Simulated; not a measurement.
# Simulated STM of Pd(332), part 3 of 3

Wanted: filled- and empty-state images of Pd(332).

Plane-wave DFT, PBE, built-in PAW (the session's first sound run).

So far, work function, upper face (eV): step 2 (relaxing the slab) 5.10.

## 3. Band densities for the images (continued)

Level of this step: plane-wave DFT, PBE, built-in PAW; Tersoff-Hamann images.

Band density in the cb plane at fractional x = 0.000, with atoms of Pd within 0.2 Å of it.

Ten steps, logarithmic in the rise over the least value, from '0' (0.0 Å⁻³) to '9' (1.9 Å⁻³), each cell a mean:
```
00000111111100111113676422588985310000000000
00000112211101111025899742235543100000000000
00000111111124654225899741111111000000000000
00000111111258987423466421111111000000000000
00012345431258997410111101112211000000000000
00013688874135775211111001111110000000000000
00024699985101221111111124443210000000000000
00013577863101100001100368886421000000000000
00011223321011111233211379998531000000000000
00011111100011112477752257786421000000000000
00112222111221113689973112332210000000000000
00012221124665413688852111111110000000000000
00011111236898631234431111111122210000000000
00000011246898620011100111112566532100000000
00000000124565311111001111025899853100000000
00000000111121101111124664226899863100000000
00000001111111001110147987413677642100000000
00000001112211134432247998521122211000000000
00000001111111368875225675311111110000000000
00000012333211479985211221111111110000000000
00000124787642357874111110001111110000000000
00000136899963113321111110123222100000000000
00000135789852011100011101477764210000000000
00000112345421111101121102699986310000000000
```
Columns run along c (16.0 Å, from fractional 0.24 to 0.87 of the cell), rows up along b (12.9 Å). Atoms in or near the plane, at fractional coordinates: Pd at (0.35, 0.73), Pd at (0.38, 0.09), Pd at (0.41, 0.45), Pd at (0.45, 0.82), Pd at (0.48, 0.19), Pd at (0.51, 0.55), Pd at (0.54, 0.91), Pd at (0.58, 0.28), Pd at (0.61, 0.64), Pd at (0.64, 0.00), Pd at (0.67, 0.36).

By hand: a state at energy E under a flat barrier decays with κ = 0.512 √(barrier in eV) Å⁻¹. For the window at +0.05 V the mean barrier is 5.11 − (+0.03) = 5.09 eV, so κ = 1.16 Å⁻¹ for states at the zone centre; the fit gives 1.20 Å⁻¹. It is larger, as for states with momentum along the surface, which decay faster.

Over the biases and setpoints the corrugation runs from 1.1 to 1.8 Å.

## 4. Varying the input

A run with a changed input: it repeats the earlier run that gave the images with kpoints.mp_grid.grid from [22, 6, 1] to [6, 2, 1]; its output block differs too.

The input, input.yaml:

```yaml
crystal:
  lattice:
    - [2.75064538, 0.0, 0.0]
    - [0.0, 12.90167043, 0.0]
    - [0.0, 0.0, 25.7081832595]
  atoms:
    - { symbol: Pd, position: [0.5, 0.54545455, 0.3306340209] }
    - { symbol: Pd, position: [0.0, 0.72727273, 0.3467641141] }
    - { symbol: Pd, position: [0.5, 0.90909091, 0.3628942074] }
    - { symbol: Pd, position: [0.0, 0.09090909, 0.3790243006] }
    - { symbol: Pd, position: [0.5, 0.27272727, 0.3951543939] }
    - { symbol: Pd, position: [0.0, 0.45454545, 0.4112844871] }
    - { symbol: Pd, position: [0.5, 0.63636364, 0.4274145804] }
    - { symbol: Pd, position: [0.0, 0.8192371673, 0.4458220706] }
    - { symbol: Pd, position: [0.5, 0.0023008527, 0.4621480009] }
    - { symbol: Pd, position: [0.0, 0.1853500196, 0.4783962146] }
    - { symbol: Pd, position: [0.5, 0.3686527906, 0.4940315112] }
    - { symbol: Pd, position: [0.0, 0.5490096705, 0.511856963] }
    - { symbol: Pd, position: [0.5, 0.7296201852, 0.5277842648] }
    - { symbol: Pd, position: [0.0, 0.9116319722, 0.5443956405] }
    - { symbol: Pd, position: [0.5, 0.0946379737, 0.5603775722] }
    - { symbol: Pd, position: [0.0, 0.2793348442, 0.5759172777] }
    - { symbol: Pd, position: [0.5, 0.4648133476, 0.5958921566] }
    - { symbol: Pd, position: [0.0, 0.6442163225, 0.6121626924] }
    - { symbol: Pd, position: [0.5, 0.8234856717, 0.6278603199] }
    - { symbol: Pd, position: [0.0, 0.0035202843, 0.643689375] }
    - { symbol: Pd, position: [0.5, 0.1831175696, 0.6589262249] }
    - { symbol: Pd, position: [0.0, 0.3639272293, 0.672668683] }
kpoints:
  mp_grid: { grid: [6, 2, 1] }
hamiltonian:
  xc: pbe
scf:
  occupations: { method: fermi_dirac, width: 0.05 }
  convergence: { dr2_threshold: 1.0e-09 }
  n_extra_bands: 41
efield:
  axis: 3
  dipole_correction: true
  ramp_position: 0.97
  ramp_width: 0.06
output:
  band_densities: [{ e_range: [-0.4, 0] }, { e_range: [0, 0.4] }]
  write_potential: true
  write_density: true
  volumetric_format: npy
```

Launch:

```sh
> dft run input.yaml --threads 4 --pin off --max-ram 12288MiB --backend cpu --events-out ev --progress --plain --runs-dir out
```

Numbers of over 12 decimals in the logs are rounded to 6 here.

Output:

```text
[...]
Crystal: 22 atoms, lattice volume = 912.330 Å³
Basis set: ecut = 420 eV, 17915 PW (Γ)
Bands: 239, of which v1, the nominal top of the filled ones, is band 198 counted from 1 (197 counted from 0)
Symmetry: 2 space group operations
[...]
k-points: 8 of 12
[...]
SCF iter   1: F=—  HF=-153396.514159 eV  |F-HF|=—  |Δ(HF+E_count)|=         —  Δρ=1.13e-2  dr2=7.33e0  ethr=1.77e-3  p=-0.004 e·Å  D=-7.06e-4 V/Å  ΔV_dip=0.02 eV  dr2_dipole=2.21e-4  V_vac-E_F(+/−)=4.84/4.82 eV  ⟨swp⟩=7.6  Hψ=8010  notcnv=0  defer=90
[...]
SCF iter  15: F=-153396.327923 eV  HF=-153396.327923 eV  |F-HF|=8.15e-10  |Δ(HF+E_count)|=   1.92e-9  Δρ=2.07e-7  dr2=8.18e-10  ethr=1.00e-12  p=-0.003 e·Å  D=-6.82e-4 V/Å  ΔV_dip=0.02 eV  dr2_dipole=2.24e-12  V_vac-E_F(+/−)=5.15/5.13 eV  ⟨swp⟩=16.6  Hψ=7545  notcnv=0
SCF 1 converged in 15 iterations: F = -153396.327923 eV  dr2 = 8.18e-10
[...]
SCF converged after 15 iterations
Free energy (F): -153396.327923 eV
[...]
Internal energy: -153395.918125 eV  (E = F + TS)
E sigma→0 (E₀):  -153396.123024 eV
Entropy (-TS):   -0.409799 eV (-18.627 meV/atom)
Fermi energy:    3.713291 eV
Dipole field:    D = -0.000681 V/Å  (p = -0.003432 e·Å, saw-weighted, corrected)
Work function:   Φ+ = 5.1474 eV   Φ− = 5.1299 eV
[...]
--- Band table (eV; the first three rows and the last of 8) ---
  k-point 0: bands = [... 194 lower, 3.5507, 3.5910, 3.6031, 3.6212, 3.6450, 3.6524, 3.6802, 3.6830, ... 37 higher]
  k-point 1: bands = [... 194 lower, 3.4614, 3.4925, 3.5051, 3.5377, 3.5840, 3.6727, 3.6948, 3.7020, ... 37 higher]
  k-point 2: bands = [... 194 lower, 3.4387, 3.4430, 3.5422, 3.5681, 3.5703, 3.6158, 3.6189, 3.6678, ... 37 higher]
  k-point 7: bands = [... 194 lower, 3.9400, 3.9434, 3.9586, 3.9683, 5.7714, 5.7774, 6.2251, 6.2272, ... 37 higher]
--- Band densities, each state counted as filled ---
  window                                       electrons  max residual (eV)  cut levels
  e_range: [-0.4, 0]                           24.000000             1.8e-6           0
  e_range: [0, 0.4]                            10.833333             1.3e-5           0
```

Run time: 54 s. Hardware: 4 threads of Intel Xeon Platinum 8488C (Sapphire Rapids), shared host; peak memory 4.6 GiB.

| quantity | this run | earlier run | difference |
| --- | --- | --- | --- |
| work function, upper face (eV) | 5.147 | 5.115 | 0.033 |
| dipole along the normal (e·Å) | -0.003432 | -0.003704 | 2.7e-4 |
| decay constant at -0.4 V (Å⁻¹) | 1.233 | 1.254 | -0.021 |
| corrugation at -0.4 V, setpoint from 3 Å (Å) | 1.392 | 1.442 | -0.050 |
| decay constant at +0.4 V (Å⁻¹) | 1.257 | 1.184 | 0.073 |
| corrugation at +0.4 V, setpoint from 3 Å (Å) | 1.283 | 1.535 | -0.25 |

What moves beyond 0.01 in its unit (for the dipole 0.5 % and 5e-5 e·Å, for corrugations under 0.1 Å a tenth of their size): corrugation at +0.4 V, setpoint from 3 Å (-0.252 Å), decay constant at +0.4 V (+0.0731 Å⁻¹), dipole along the normal (+0.000271 e·Å), corrugation at -0.4 V, setpoint from 3 Å (-0.0497 Å) and work function, upper face (+0.0326 eV), among others.

The change shows in the results, which are not taken further.

## 5. Varying the input: basis.ecutwfc = "600 eV"

Another changed input: it repeats the earlier run that gave the images with basis.ecutwfc to 600 eV; its output block differs too.

Changes to input.yaml since step 4:

```diff
@@ -29,3 +29,3 @@
 kpoints:
-  mp_grid: { grid: [6, 2, 1] }
+  mp_grid: { grid: [22, 6, 1] }
 hamiltonian:
@@ -46 +46,3 @@
   volumetric_format: npy
+basis:
+  ecutwfc: "600 eV"
```

Output:

```text
[...]
Crystal: 22 atoms, lattice volume = 912.330 Å³
Basis set: ecut = 600 eV, 30579 PW (Γ)
Bands: 239, of which v1, the nominal top of the filled ones, is band 198 counted from 1 (197 counted from 0)
Symmetry: 2 space group operations
[...]
k-points: 48 of 132 (time reversal used)
[...]
SCF iter   1: F=—  HF=-153396.600523 eV  |F-HF|=—  |Δ(HF+E_count)|=         —  Δρ=1.07e-2  dr2=6.77e0  ethr=1.77e-3  p=-0.004 e·Å  D=-7.06e-4 V/Å  ΔV_dip=0.02 eV  dr2_dipole=1.70e-3  V_vac-E_F(+/−)=4.83/4.81 eV  ⟨swp⟩=15.1  Hψ=62521  notcnv=0  defer=1087
[...]
SCF iter  15: F=-153396.455869 eV  HF=-153396.455869 eV  |F-HF|=9.31e-10  |Δ(HF+E_count)|=  5.53e-10  Δρ=1.58e-7  dr2=4.84e-10  ethr=1.00e-12  p=-0.004 e·Å  D=-7.35e-4 V/Å  ΔV_dip=0.02 eV  dr2_dipole=8.82e-13  V_vac-E_F(+/−)=5.11/5.10 eV  ⟨swp⟩=29.2  Hψ=48680  notcnv=0
SCF 1 converged in 15 iterations: F = -153396.455869 eV  dr2 = 4.84e-10
[...]
WARN: The input density's exchange-correlation potential varies sharply where the density is thin. Do not read a vacuum level from v_tot or v_xc, or from such a field of the output density. On a cell that repeats whose density bears no net charge and no dipole along the vacuum's axis use v_es (v_loc + v_h of the components); under efield.dipole_correction with no amplitude use v_es + v_field, which holds any external [...]
SCF converged after 15 iterations
the last check of whether an eigenvalue changes by more than its tolerance under the output density was not made (no_room)
Free energy (F): -153396.455869 eV
[...]
Internal energy: -153396.041355 eV  (E = F + TS)
E sigma→0 (E₀):  -153396.248612 eV
Entropy (-TS):   -0.414514 eV (-18.842 meV/atom)
Fermi energy:    3.741149 eV
Dipole field:    D = -0.000734 V/Å  (p = -0.003703 e·Å, saw-weighted, corrected)
Work function:   Φ+ = 5.1144 eV   Φ− = 5.0955 eV
[...]
--- Band table (eV; the first three rows and the last of 48) ---
  k-point 0: bands = [... 194 lower, 3.5809, 3.6121, 3.6202, 3.6446, 3.6626, 3.6723, 3.7026, 3.7060, ... 37 higher]
  k-point 1: bands = [... 194 lower, 3.4824, 3.5599, 3.5726, 3.6121, 3.6591, 3.6959, 3.7057, 3.7189, ... 37 higher]
  k-point 2: bands = [... 194 lower, 3.4968, 3.5214, 3.5520, 3.5636, 3.6827, 3.6943, 3.7096, 3.7201, ... 37 higher]
  k-point 47: bands = [... 194 lower, 3.9467, 3.9531, 3.9654, 3.9705, 5.7787, 5.7854, 6.2398, 6.2431, ... 37 higher]
--- Band densities, each state counted as filled ---
  window                                       electrons  max residual (eV)  cut levels
  e_range: [-0.4, 0]                           23.909091             2.1e-6           0
  e_range: [0, 0.4]                            10.424242             1.2e-5           0
```

It took 11 min on 4 threads; peak memory 11 GiB.

Numbers from this step:

* energy at zero smearing: -153396.2486 eV
* work function, upper face: 5.114 eV
* dipole along the normal: -0.003703 e·Å

Tip height over the top atom over a1 and a2. Constant current at the density 4.095e-05 e/Å^3, sample bias -0.4 V.

Values in Å, 12 rows by 16 columns, each cell a mean:
```
2.57 2.57 2.56 2.55 2.53 2.51 2.49 2.48 2.48 2.48 2.50 2.51 2.53 2.55 2.56 2.57
2.31 2.31 2.32 2.32 2.33 2.33 2.33 2.33 2.34 2.33 2.33 2.33 2.32 2.32 2.32 2.31
2.19 2.20 2.21 2.22 2.24 2.25 2.26 2.27 2.27 2.27 2.26 2.25 2.23 2.22 2.20 2.20
2.10 2.10 2.10 2.10 2.10 2.10 2.10 2.10 2.10 2.10 2.10 2.10 2.10 2.10 2.10 2.10
2.21 2.21 2.20 2.19 2.18 2.16 2.15 2.14 2.14 2.15 2.16 2.17 2.18 2.19 2.20 2.21
2.83 2.83 2.82 2.80 2.79 2.77 2.75 2.75 2.74 2.75 2.76 2.77 2.79 2.81 2.82 2.83
3.32 3.32 3.31 3.30 3.29 3.27 3.26 3.25 3.25 3.25 3.26 3.28 3.29 3.30 3.32 3.32
3.47 3.46 3.46 3.45 3.43 3.42 3.41 3.40 3.40 3.40 3.41 3.42 3.44 3.45 3.46 3.46
3.32 3.32 3.32 3.31 3.31 3.31 3.30 3.30 3.30 3.30 3.30 3.31 3.31 3.31 3.32 3.32
3.13 3.13 3.14 3.15 3.16 3.17 3.18 3.18 3.18 3.18 3.17 3.17 3.15 3.14 3.13 3.13
2.93 2.93 2.94 2.95 2.96 2.98 2.99 2.99 2.99 2.99 2.98 2.97 2.96 2.95 2.94 2.93
2.74 2.74 2.73 2.72 2.71 2.71 2.70 2.69 2.69 2.69 2.70 2.71 2.72 2.73 2.73 2.74
```
Columns: a1 from 0 to 0.958; rows upwards: a2 from 0 to 0.963.

Tip height over the top atom over a1 and a2. Constant current at the density 4.252e-05 e/Å^3, sample bias +0.4 V.

Ten even steps from '_' (1.96 Å) to '@' (3.48 Å):
```
================================================
------------------------------------------------
::::::::::::::::::::::::::::::::::::::::::::::::
................................................
................................................
________________________________________________
________________________________________________
________________________________________________
________________________________________________
________________________________________________
................................................
------------------------------------------------
++++++++++++++++++++++++++++++++++++++++++++++++
################################################
%%%%%%%%%%%%%%%%%%%%%%%%%%%%%%%%%%%%%%%%%%%%%%%%
@@@@@@@@@@@@@@@@@@@@@@@@@@@@@@@@@@@@@@@@@@@@@@@@
@@@@@@@@@@@@@@@@@@@@@@@@@@@@@@@@@@@@@@@@@@@@@@@@
@@@@@@@@@@@@@@@@@@@@@@@@@@@@@@@@@@@@@@@@@@@@@@@@
@@@@@@@@@@@@@@@@@@@@@@@@@@@@@@@@@@@@@@@@@@@@@@@@
@@@@@@@@@@@@@@@@@@%%%%%%%%%%%%%%@@@@@@@@@@@@@@@@
%%%%%%%%%%%%%%%%%%%%%%%%%%%%%%%%%%%%%%%%%%%%%%%%
##################%%%%%%%%%%%%%%################
################################################
************************************************
************************************************
++++++++++++++++++++++++++++++++++++++++++++++++
================================================
```
Columns: a1 from 0 to 0.958; rows upwards: a2 from 0 to 0.963.

| quantity | this run | earlier run | difference |
| --- | --- | --- | --- |
| work function, upper face (eV) | 5.114 | 5.115 | -3.7e-4 |
| dipole along the normal (e·Å) | -0.003703 | -0.003704 | 3.7e-7 |
| decay constant at -0.4 V (Å⁻¹) | 1.254 | 1.254 | 2.4e-5 |
| corrugation at -0.4 V, setpoint from 3 Å (Å) | 1.442 | 1.442 | 1.2e-4 |
| decay constant at +0.4 V (Å⁻¹) | 1.184 | 1.184 | 2.1e-5 |
| corrugation at +0.4 V, setpoint from 3 Å (Å) | 1.536 | 1.535 | 0.0012 |

Nothing in the table moves by 0.01 in its unit (for the dipole 0.5 % and 5e-5 e·Å).

## 6. Results

```yaml
work_function: 5.11 eV
filled_states_sample_bias_minus_0p05_v_setpoint_the_mean_density_at_3_a: corrugation 1.8 Å, highest over Pd
filled_states_sample_bias_minus_0p05_v_setpoint_the_mean_density_at_5_a: corrugation 1.6 Å, highest over Pd
filled_states_sample_bias_minus_0p4_v_setpoint_the_mean_density_at_3_a: corrugation 1.4 Å, highest over Pd
filled_states_sample_bias_minus_0p4_v_setpoint_the_mean_density_at_5_a: corrugation 1.2 Å, highest over Pd
filled_states_sample_bias_minus_1p2_v_setpoint_the_mean_density_at_3_a: corrugation 1.4 Å, highest over Pd
filled_states_sample_bias_minus_1p2_v_setpoint_the_mean_density_at_5_a: corrugation 1.1 Å, highest over Pd
empty_states_sample_bias_plus_0p05_v_setpoint_the_mean_density_at_3_a: corrugation 1.8 Å, highest over Pd
empty_states_sample_bias_plus_0p05_v_setpoint_the_mean_density_at_5_a: corrugation 1.6 Å, highest over Pd
empty_states_sample_bias_plus_0p4_v_setpoint_the_mean_density_at_3_a: corrugation 1.5 Å, highest over Pd
empty_states_sample_bias_plus_0p4_v_setpoint_the_mean_density_at_5_a: corrugation 1.3 Å, highest over Pd
empty_states_sample_bias_plus_1p2_v_setpoint_the_mean_density_at_3_a: corrugation 1.4 Å, highest over Pd
empty_states_sample_bias_plus_1p2_v_setpoint_the_mean_density_at_5_a: corrugation 1.1 Å, highest over Pd
```

**Reading.** The bright spots lie over Pd in the filled states and over Pd in the empty states, with corrugations from 1.1 to 1.8 Å. Between 3 and 5 Å the density falls as exp(−2κz) with κ from 1.11 to 1.29 Å⁻¹, so the current drops by a factor of 9.3 to 13 per ångström. On this stepped face the corrugation is mostly the profile of the step. Windows of 0.1 eV or less hold few states of the mesh, so their images are sensitive to sampling. The Tersoff-Hamann model takes an s-wave tip and leaves out forces between tip and sample. The in-plane cell was held at the value typed in, not relaxed. Spin-orbit coupling is left out, which matters for the bands of elements this heavy.

[Logs are printed without paths, hosts, clocks, repeated set-up lines and the standing remarks that a program may print on its own settings, such as how far it seeks lower states.]

[Hosts, paths, dates, database ids (printed as entryN), source tags and the programs' standing remarks are cut or masked in the printed files.]
